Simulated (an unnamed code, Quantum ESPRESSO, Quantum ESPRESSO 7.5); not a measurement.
## Work function of Be(0001), 4 layers, one monolayer of H on fcc sites

Aim: the work function of each face of Be(0001), 4 layers, one monolayer of H on fcc sites, and how it moves with functional, pseudopotentials and boundary condition.

Main program and level: Quantum ESPRESSO 7.5; plane-wave DFT, PBE, GBRV ultrasoft pseudopotentials (geometry and cross-check by the unnamed code with PAW datasets; geometry under PBE).

## 1. Starting point

The cell holds 5 atoms: 4 Be and 1 H. Its edges and angles: a = 2.290 Å, b = 2.290 Å, c = 24.383 Å, α = 90.0°, β = 90.0°, γ = 60.0°. It derives from Be. Vacuum lies along c.

## 2. Geometry from the unnamed code

A relaxation in the unnamed code fixes the structure of this slab for the runs on it.

input.yaml

```yaml
crystal:
  lattice:
    - [2.29, 0.0, 0.0]
    - [1.145, 1.9831981747, 0.0]
    - [0.0, 0.0, 24.382645]
  atoms:
    - { symbol: Be, position: [0.6666666667, 0.6666666667, 0.3404060552] }
    - { symbol: Be, position: [0.0, 0.0, 0.4139917962] }
    - { symbol: Be, position: [0.6666666667, 0.6666666667, 0.4875775372] }
    - { symbol: Be, position: [0.0, 0.0, 0.5611632782] }
    - { symbol: H, position: [0.3333333333, 0.3333333333, 0.5901636915] }
kpoints:
  mp_grid: { grid: [12, 12, 1] }
hamiltonian:
  xc: pbe
scf:
  occupations: { method: fermi_dirac, width: 0.1 }
  convergence: { dr2_threshold: 1.0e-08 }
efield:
  axis: 3
  dipole_correction: true
  ramp_position: 0.97
  ramp_width: 0.04
relax:
  f_tol: 0.01
  constraints: [{ sites: [0, 1] }]
output:
  write_potential: true
  write_density: true
  volumetric_format: npy
```

Started as:

```console
$ dft run input.yaml --threads 2 --pin off --max-ram 4096MiB --backend cpu --events-out ev --progress --plain --runs-dir out
```

Numbers of over 12 decimals in the logs are rounded to 6 here.

The program printed:

```text
Engine: dft, aarch64-unknown-linux-gnu
Pseudopotentials: kind: paw
Pseudopotential: Be, paw, valence charge 2, recommended cutoff 420 eV (normal), Be.paw
Pseudopotential: H, paw, valence charge 1, recommended cutoff 420 eV (normal), H.paw
Functional definition: PBE
  parameter kappa = 0.804
  parameter beta = 0.066725
  exchange = pbe_x(kappa = kappa, mu = beta*pi^2/3)
  correlation = pbe_c(beta = beta)
Crystal: 5 atoms, lattice volume = 110.734 Å³
Basis set: ecut = 420 eV, 2145 PW (Γ), exchange–correlation on 32×32×360 points (8 copies of the dense FFT grid, shifted against one another)
Bands: 10, of which v1, the nominal top of the filled ones, is band 5 counted from 1 (4 counted from 0)
Symmetry: 6 space group operations
Space group: P3m1 (ITA 156), of the structure as read, at distance tolerance 4.8e-5 Å
k-points: 19 of 144 (time reversal used)
Non-local potential: Be, projectors of the file, l = 0: 2, l = 1: 2, l = 2: 1
Non-local potential: H, projectors of the file, l = 0: 2, l = 1: 1
PAW form: soft (Blöchl's): semilocal exchange-correlation on the pseudo side does not see the compensation charge
PAW one-centre angular grid: Be, 110 points (default); XC on 64 Gauss nodes
PAW one-centre angular grid: H, 110 points (default); XC on 64 Gauss nodes
Initial density: superposition of atomic densities (neutral atoms: chi_scale 0, normalization atom), corrected by the library's trained network
Initial wavefunctions: pseudopotential atomic-orbital guess
Functional: x = pbe(κ = 0.804, μ = 0.219515), c = pbe(β = 0.066725)
SCF iter   1: F=—  HF=-385.823888 eV  |F-HF|=—  |Δ(HF+E_count)|=         —  Δρ=5.80e-3  dr2=1.11e0  ethr=1.77e-3  p=0.060 e·Å  D=9.76e-2 V/Å  ΔV_dip=-2.38 eV  dr2_dipole=3.98e-1  V_vac-E_F(+/−)=3.35/5.73 eV  ⟨swp⟩=10.4  Hψ=2243  notcnv=0
efield: sawtooth ramp at fractional position 0.9700 (set: `efield.ramp_position`, or a place that a band, a saddle search or an elastic batch's reference lends), width 0.0400; the density the first Hamiltonian is built on has a dipole p = 0.060 e·Å; the dipole correction subtracts the counter field D = 9.76e-2 V/Å, which shifts the + side's vacuum level by -2.38 eV against the − side's; the planar-averaged density in the ramp window peaks in size at 3.0e-6 e/Å³
preconditioner: auto → LDOS  [metal: Δε(μ)=0.257 eV  Ē_g=9.449 eV  σ=0.100 eV  W_gap=0.45  n_scr=12 (ndim 8)  ℏωp=10.6 eV  f_vac=0.593  D(μ)=0.85/eV (n_scr^D=8)  β→1.0]
SCF iter   2: F=—  HF=-385.791350 eV  |F-HF|=—  |Δ(HF+E_count)|=   3.25e-2  Δρ=3.39e-3  dr2=2.39e-1  ethr=1.77e-3  p=0.028 e·Å  D=4.60e-2 V/Å  ΔV_dip=-1.12 eV  dr2_dipole=8.85e-2  V_vac-E_F(+/−)=3.62/4.74 eV  ⟨swp⟩=1.9  Hψ=396  notcnv=0  defer=9
SCF iter   3: F=—  HF=-385.781510 eV  |F-HF|=—  |Δ(HF+E_count)|=   9.84e-3  Δρ=8.33e-4  dr2=3.59e-3  ethr=1.77e-3  p=0.039 e·Å  D=6.40e-2 V/Å  ΔV_dip=-1.56 eV  dr2_dipole=5.70e-4  V_vac-E_F(+/−)=3.58/5.15 eV  ⟨swp⟩=1.7  Hψ=217  notcnv=0  defer=9
SCF iter   4: F=—  HF=-385.781119 eV  |F-HF|=—  |Δ(HF+E_count)|=   3.91e-4  Δρ=2.82e-4  dr2=6.52e-4  ethr=3.99e-5  p=0.038 e·Å  D=6.27e-2 V/Å  ΔV_dip=-1.53 eV  dr2_dipole=2.19e-4  V_vac-E_F(+/−)=3.59/5.12 eV  ⟨swp⟩=1.8  Hψ=229  notcnv=0  defer=9
SCF iter   5: F=—  HF=-385.781118 eV  |F-HF|=—  |Δ(HF+E_count)|=   9.47e-7  Δρ=6.29e-5  dr2=1.23e-5  ethr=7.25e-6  p=0.038 e·Å  D=6.18e-2 V/Å  ΔV_dip=-1.51 eV  dr2_dipole=2.03e-6  V_vac-E_F(+/−)=3.59/5.10 eV  ⟨swp⟩=1.3  Hψ=186  notcnv=0  defer=9
SCF iter   6: F=—  HF=-385.781138 eV  |F-HF|=—  |Δ(HF+E_count)|=   2.01e-5  Δρ=2.43e-5  dr2=6.12e-6  ethr=1.37e-7  p=0.038 e·Å  D=6.21e-2 V/Å  ΔV_dip=-1.51 eV  dr2_dipole=2.46e-6  V_vac-E_F(+/−)=3.59/5.11 eV  ⟨swp⟩=2.2  Hψ=282  notcnv=0  defer=9
SCF iter   7: F=—  HF=-385.781139 eV  |F-HF|=—  |Δ(HF+E_count)|=   5.06e-7  Δρ=5.01e-6  dr2=8.94e-8  ethr=6.80e-8  p=0.038 e·Å  D=6.22e-2 V/Å  ΔV_dip=-1.52 eV  dr2_dipole=7.51e-9  V_vac-E_F(+/−)=3.59/5.11 eV  ⟨swp⟩=1.4  Hψ=205  notcnv=0  defer=9
SCF iter   8: F=-385.781139 eV  HF=-385.781139 eV  |F-HF|=2.96e-9  |Δ(HF+E_count)|=   5.26e-8  Δρ=8.27e-7  dr2=4.07e-9  ethr=1.11e-10  p=0.038 e·Å  D=6.23e-2 V/Å  ΔV_dip=-1.52 eV  dr2_dipole=1.14e-9  V_vac-E_F(+/−)=3.59/5.11 eV  ⟨swp⟩=10.6  Hψ=1102  notcnv=0
SCF 1 converged in 8 iterations: F = -385.781139 eV  dr2 = 4.07e-9
  greatest PAW one-centre occupation: 0.370 electrons in one spin orbital (limit 2), on the Be atom at site 3 (counted from 0), in its partial waves of l = 0
relax step   1: F+E_penalty+E_count = -385.78113899 eV  Δ(F+E_penalty+E_count) = +0.000e0 eV  max|allowed force component| = 8.872e-1 eV/Å  Δτ_max = 0.0000 Å  (8 SCF iters, accepted)
Initial density: handed on by an earlier stage of this run
Initial wavefunctions: those handed on with the density
iter 1 solved again at ethr=1.79e-3 eV; its pass at ethr=3.10e-3 eV (dr2=1.61e-1 eV) is discarded
SCF iter   1: F=—  HF=-385.860050 eV  |F-HF|=—  |Δ(HF+E_count)|=         —  Δρ=6.90e-3  dr2=1.45e-1  ethr=1.79e-3  p=0.038 e·Å  D=6.23e-2 V/Å  ΔV_dip=-1.52 eV  dr2_dipole=1.73e-2  V_vac-E_F(+/−)=3.52/5.04 eV  ⟨swp⟩=1.1  Hψ=1321  notcnv=0  defer=8
efield: sawtooth ramp at fractional position 0.9700 (set: `efield.ramp_position`, or a place that a band, a saddle search or an elastic batch's reference lends), width 0.0400; the density the first Hamiltonian is built on has a dipole p = 0.038 e·Å; the dipole correction subtracts the counter field D = 6.23e-2 V/Å, which shifts the + side's vacuum level by -1.52 eV against the − side's; the planar-averaged density in the ramp window peaks in size at 7.5e-7 e/Å³
preconditioner: auto → LDOS  [metal: Δε(μ)=0.168 eV  Ē_g=9.320 eV  σ=0.100 eV  W_gap=0.39  n_scr=12 (ndim 8)  ℏωp=10.6 eV  f_vac=0.583  D(μ)=1.40/eV (n_scr^D=10)  β→1.0]
SCF iter   2: F=—  HF=-385.843619 eV  |F-HF|=—  |Δ(HF+E_count)|=   1.64e-2  Δρ=2.00e-3  dr2=1.38e-2  ethr=1.61e-3  p=0.037 e·Å  D=6.00e-2 V/Å  ΔV_dip=-1.46 eV  dr2_dipole=2.59e-3  V_vac-E_F(+/−)=3.66/5.13 eV  ⟨swp⟩=2.5  Hψ=323  notcnv=0  defer=8
SCF iter   3: F=—  HF=-385.844321 eV  |F-HF|=—  |Δ(HF+E_count)|=   7.02e-4  Δρ=7.59e-4  dr2=1.23e-3  ethr=1.54e-4  p=0.037 e·Å  D=5.97e-2 V/Å  ΔV_dip=-1.46 eV  dr2_dipole=5.34e-6  V_vac-E_F(+/−)=3.67/5.13 eV  ⟨swp⟩=2.1  Hψ=261  notcnv=0  defer=8
SCF iter   4: F=—  HF=-385.844202 eV  |F-HF|=—  |Δ(HF+E_count)|=   1.19e-4  Δρ=3.33e-4  dr2=3.96e-4  ethr=1.36e-5  p=0.036 e·Å  D=5.96e-2 V/Å  ΔV_dip=-1.45 eV  dr2_dipole=4.29e-7  V_vac-E_F(+/−)=3.68/5.13 eV  ⟨swp⟩=2.4  Hψ=295  notcnv=0  defer=8
[...]
preconditioner: auto → LDOS  [metal: Δε(μ)=0.162 eV  Ē_g=9.317 eV  σ=0.100 eV  W_gap=0.37  n_scr=12 (ndim 8)  ℏωp=10.6 eV  f_vac=0.584  D(μ)=1.42/eV (n_scr^D=10)  β→1.0]
SCF iter   2: F=—  HF=-385.856258 eV  |F-HF|=—  |Δ(HF+E_count)|=   2.81e-3  Δρ=5.32e-4  dr2=5.89e-4  ethr=1.93e-4  p=0.034 e·Å  D=5.58e-2 V/Å  ΔV_dip=-1.36 eV  dr2_dipole=1.64e-4  V_vac-E_F(+/−)=3.79/5.15 eV  ⟨swp⟩=2.4  Hψ=294  notcnv=0  defer=9
SCF iter   3: F=—  HF=-385.856572 eV  |F-HF|=—  |Δ(HF+E_count)|=   3.14e-4  Δρ=1.66e-4  dr2=7.60e-5  ethr=6.55e-6  p=0.034 e·Å  D=5.52e-2 V/Å  ΔV_dip=-1.35 eV  dr2_dipole=1.35e-6  V_vac-E_F(+/−)=3.80/5.15 eV  ⟨swp⟩=2.4  Hψ=289  notcnv=0  defer=9
SCF iter   4: F=—  HF=-385.856644 eV  |F-HF|=—  |Δ(HF+E_count)|=   7.13e-5  Δρ=9.48e-5  dr2=2.97e-5  ethr=8.45e-7  p=0.034 e·Å  D=5.49e-2 V/Å  ΔV_dip=-1.34 eV  dr2_dipole=8.17e-8  V_vac-E_F(+/−)=3.81/5.15 eV  ⟨swp⟩=2.7  Hψ=292  notcnv=0  defer=9
SCF iter   5: F=—  HF=-385.856642 eV  |F-HF|=—  |Δ(HF+E_count)|=   1.45e-6  Δρ=2.94e-5  dr2=1.54e-6  ethr=3.30e-7  p=0.034 e·Å  D=5.48e-2 V/Å  ΔV_dip=-1.33 eV  dr2_dipole=5.85e-9  V_vac-E_F(+/−)=3.82/5.15 eV  ⟨swp⟩=2.4  Hψ=264  notcnv=0  defer=9
SCF iter   6: F=—  HF=-385.856641 eV  |F-HF|=—  |Δ(HF+E_count)|=   1.01e-6  Δρ=1.05e-5  dr2=2.22e-7  ethr=1.72e-8  p=0.033 e·Å  D=5.47e-2 V/Å  ΔV_dip=-1.33 eV  dr2_dipole=3.49e-8  V_vac-E_F(+/−)=3.82/5.15 eV  ⟨swp⟩=2.6  Hψ=279  notcnv=0  defer=9
SCF iter   7: F=-385.856641 eV  HF=-385.856641 eV  |F-HF|=4.93e-8  |Δ(HF+E_count)|=   2.22e-7  Δρ=2.72e-6  dr2=3.32e-9  ethr=1.11e-10  p=0.033 e·Å  D=5.47e-2 V/Å  ΔV_dip=-1.33 eV  dr2_dipole=6.14e-12  V_vac-E_F(+/−)=3.82/5.15 eV  ⟨swp⟩=8.7  Hψ=1177  notcnv=0
SCF 3 converged in 7 iterations: F = -385.856641 eV  dr2 = 3.32e-9
relax step   3: F+E_penalty+E_count = -385.85664131 eV  Δ(F+E_penalty+E_count) = -1.241e-2 eV  max|allowed force component| = 2.999e-2 eV/Å  Δτ_max = 0.0623 Å  (7 SCF iters, accepted)
SCF iter   1: F=—  HF=-385.856680 eV  |F-HF|=—  |Δ(HF+E_count)|=         —  Δρ=2.01e-4  dr2=5.01e-4  ethr=7.98e-6  p=0.033 e·Å  D=5.47e-2 V/Å  ΔV_dip=-1.33 eV  dr2_dipole=1.26e-4  V_vac-E_F(+/−)=3.82/5.16 eV  ⟨swp⟩=2.8  Hψ=648  notcnv=0  defer=9
efield: sawtooth ramp at fractional position 0.9700 (set: `efield.ramp_position`, or a place that a band, a saddle search or an elastic batch's reference lends), width 0.0400; the density the first Hamiltonian is built on has a dipole p = 0.033 e·Å; the dipole correction subtracts the counter field D = 5.47e-2 V/Å, which shifts the + side's vacuum level by -1.33 eV against the − side's; the planar-averaged density in the ramp window peaks in size at 3.0e-6 e/Å³
preconditioner: auto → LDOS  [metal: Δε(μ)=0.150 eV  Ē_g=9.366 eV  σ=0.100 eV  W_gap=0.33  n_scr=12 (ndim 8)  ℏωp=10.6 eV  f_vac=0.586  D(μ)=1.35/eV (n_scr^D=10)  β→1.0]
SCF iter   2: F=—  HF=-385.856648 eV  |F-HF|=—  |Δ(HF+E_count)|=   3.12e-5  Δρ=1.02e-4  dr2=5.20e-5  ethr=5.56e-6  p=0.033 e·Å  D=5.44e-2 V/Å  ΔV_dip=-1.33 eV  dr2_dipole=6.54e-6  V_vac-E_F(+/−)=3.83/5.15 eV  ⟨swp⟩=1.1  Hψ=344  notcnv=0  defer=9
SCF iter   3: F=—  HF=-385.856705 eV  |F-HF|=—  |Δ(HF+E_count)|=   5.66e-5  Δρ=3.92e-5  dr2=3.18e-6  ethr=5.78e-7  p=0.033 e·Å  D=5.44e-2 V/Å  ΔV_dip=-1.33 eV  dr2_dipole=9.81e-9  V_vac-E_F(+/−)=3.83/5.15 eV  ⟨swp⟩=2.2  Hψ=253  notcnv=0  defer=9
SCF iter   4: F=—  HF=-385.856704 eV  |F-HF|=—  |Δ(HF+E_count)|=   8.44e-7  Δρ=1.82e-5  dr2=7.51e-7  ethr=3.54e-8  p=0.033 e·Å  D=5.44e-2 V/Å  ΔV_dip=-1.33 eV  dr2_dipole=5.22e-10  V_vac-E_F(+/−)=3.83/5.15 eV  ⟨swp⟩=2.3  Hψ=245  notcnv=0  defer=9
SCF iter   5: F=—  HF=-385.856704 eV  |F-HF|=—  |Δ(HF+E_count)|=   3.15e-7  Δρ=4.61e-6  dr2=7.41e-8  ethr=8.35e-9  p=0.033 e·Å  D=5.43e-2 V/Å  ΔV_dip=-1.33 eV  dr2_dipole=1.46e-8  V_vac-E_F(+/−)=3.83/5.15 eV  ⟨swp⟩=1.8  Hψ=234  notcnv=0  defer=9
SCF iter   6: F=-385.856704 eV  HF=-385.856704 eV  |F-HF|=1.11e-8  |Δ(HF+E_count)|=   5.66e-8  Δρ=9.23e-7  dr2=1.75e-9  ethr=1.11e-10  p=0.033 e·Å  D=5.44e-2 V/Å  ΔV_dip=-1.33 eV  dr2_dipole=4.15e-10  V_vac-E_F(+/−)=3.83/5.15 eV  ⟨swp⟩=9.9  Hψ=1051  notcnv=0
SCF 4 converged in 6 iterations: F = -385.856704 eV  dr2 = 1.75e-9
relax step   4: F+E_penalty+E_count = -385.85670446 eV  Δ(F+E_penalty+E_count) = -6.315e-5 eV  max|allowed force component| = 6.719e-3 eV/Å  Δτ_max = 0.0032 Å  (6 SCF iters, accepted)
NSCF: frozen V_eff on 19 k-points
the band table was solved once a step of the walk had ended and its energy, with any forces and stress, was formed, with the checks that follow a solve (2357 applications of the Hamiltonian). They found nothing against the state; the energy, forces and stress were not computed again (output.eigenvalues in the input reference)
WARN: The input density's exchange-correlation potential varies sharply where the density is thin. Do not read a vacuum level from v_tot or v_xc, or from such a field of the output density. On a cell that repeats whose density bears no net charge and no dipole along the vacuum's axis use v_es (v_loc + v_h of the components); under efield.dipole_correction with no amplitude use v_es + v_field, which holds any external [...]
SCF converged after 6 iterations
Free energy (F): -385.856704 eV
Harris-Foulkes:  -385.856704 eV  (|F-HF|=1.11e-8)
Internal energy: -385.813354 eV  (E = F + TS)
E sigma→0 (E₀):  -385.835029 eV
Entropy (-TS):   -0.043350 eV (-8.670 meV/atom)
Fermi energy:    -0.688770 eV
Dipole field:    D = 0.054389 V/Å  (p = 0.033284 e·Å, saw-weighted, corrected)
Work function:   Φ+ = 3.8256 eV   Φ− = 5.1518 eV
Levels:          The Fermi level and band energies are counted from a zero that moves with the ramp; work functions are not
--- Per-component energies (eV) ---
  E_band       = -48.115708
  E_kinetic    = 94.429973
  E_local      = -3017.002526  (includes V_loc(G=0)·N_el)
  E_nonlocal   = 19.446877
  E_hartree    = 1476.945827
  E_xc         = -86.621082
  E_vxc        = -92.887406  (∫ρ·V_xc dr)
  E_paw        = -238.694843  (= ΣΔE_a)
  E_vpaw       = -6.263966  (= ΣTr[D̂ρ^β])
  E_aug_tail   = -0.001208  (compensation charges beyond the density's cutoff)
  E_efield     = 0.000905  (sawtooth field / dipole correction)
  E_vefield    = 0.271947  (∫n·V_field dr)
  E_ewald      = 1365.682723
  E_smearing   = -0.043350  (= −TS)
  E_closure    = -0.000000  (closes the sum)
  Σ components = -385.856704   (vs F -385.856704, Δ=0.00e0)
--- Forces (eV/Å), atoms counted from 1 ---
  atom   1  Be    -0.00000000    -0.00000000    -0.04454580
  atom   2  Be     0.00000000     0.00000000     0.04160041
  atom   3  Be     0.00000000    -0.00000000     0.00671941
  atom   4  Be     0.00000000     0.00000000    -0.00350295
  atom   5  H      0.00000000    -0.00000000    -0.00028252
  max |Σ_I F_I| component: 1.14e-5 eV/Å
--- Band table (eV; the first three rows and the last of 19) ---
  k-point 0: bands = ["-11.9108", "-10.5692", "-8.7396", "-6.4333", "-3.3239", "1.7097", "3.0822", "3.7182", "4.1192", "5.2404"]
  k-point 1: bands = ["-11.7150", "-10.3701", "-8.5331", "-6.2074", "-3.0959", "1.8934", "3.2988", "3.9682", "4.3651", "5.4816"]
  k-point 2: bands = ["-11.1308", "-9.7748", "-7.9183", "-5.5367", "-2.4206", "2.3906", "3.9419", "4.7173", "5.0975", "6.1997"]
  k-point 18: bands = ["-4.9986", "-1.8054", "-1.4381", "-1.3118", "-1.2616", "-0.0160", "0.4520", "3.6285", "4.8589", "5.8282"]
--- Relaxed structure (4 steps of the walk, 4 accepted, 0 SCFs on fresh bases) ---
  F+E_penalty+E_count = -385.85670446 eV   max|allowed force component| = 6.719e-3 eV/Å
  atoms:
    - { symbol: Be, position: [0.666667, 0.666667, 0.3404060552] }
    - { symbol: Be, position: [-1.850371707762447e-17, -1.850371707762447e-17, 0.4139917962] }
    - { symbol: Be, position: [0.666667, 0.666667, 0.487223] }
    - { symbol: Be, position: [-1.6620238732437922e-17, -1.8503717077624474e-17, 0.562543] }
    - { symbol: H, position: [0.333333, 0.333333, 0.597972] }
```

Run time: 4.6 s. Hardware: 2 threads of Arm Neoverse V2, shared host; peak memory 0.35 GiB; 8.8 s of CPU time.

The steps of the relaxation:

```
step  energy less that of the first step (eV)  largest force component (eV/Å)
   1                                   0.0000                          0.8872
   2                                  -0.0631                          0.3667
   3                                  -0.0755                          0.0300
   4                                  -0.0756                          0.0067
```

The atoms that moved most (Å):

```
atom     dx     dy      dz  length
  H5  0.000  0.000   0.190   0.190
 Be4  0.000  0.000   0.034   0.034
 Be3  0.000  0.000  -0.009   0.009
```

The relaxed structure:

```xyz
5
Lattice="2.2900 0.0000 0.0000 1.1450 1.9832 0.0000 0.0000 0.0000 24.3826" Properties=species:S:1:pos:R:3
Be    2.2900    1.3221    8.3000
Be    0.0000    0.0000   10.0942
Be    2.2900    1.3221   11.8798
Be    0.0000    0.0000   13.7163
H     1.1450    0.6611   14.5801
```

The relaxation lowers the energy by 15 meV an atom. Held were the atoms numbered 1 and 2; the forces quoted are those on the free ones.

This step gave:

```
free energy                     : -385.8567 eV
energy at zero smearing         : -385.8350 eV
smearing term TS                : 0.04335 eV
Fermi energy                    : -0.6888 eV
symmetry operations             : 6
work function of the upper face : 3.826 eV
work function of the lower face : 5.152 eV
dipole along the normal         : 0.03328 e·Å
```

(Continued in part 2 of 6.)

[Logs are printed without paths, hosts, clocks, repeated set-up lines and the standing remarks that a program may print on its own settings, such as how far it seeks lower states.]

[Hosts, paths, dates, database ids (printed as entryN), source tags and the programs' standing remarks are cut or masked in the printed files.]

[Maps of the electrostatic potential energy from the unnamed code leave out the sawtooth potential of an applied field or a dipole correction, so their vacuum need not be flat; planar profiles and work functions include it.]
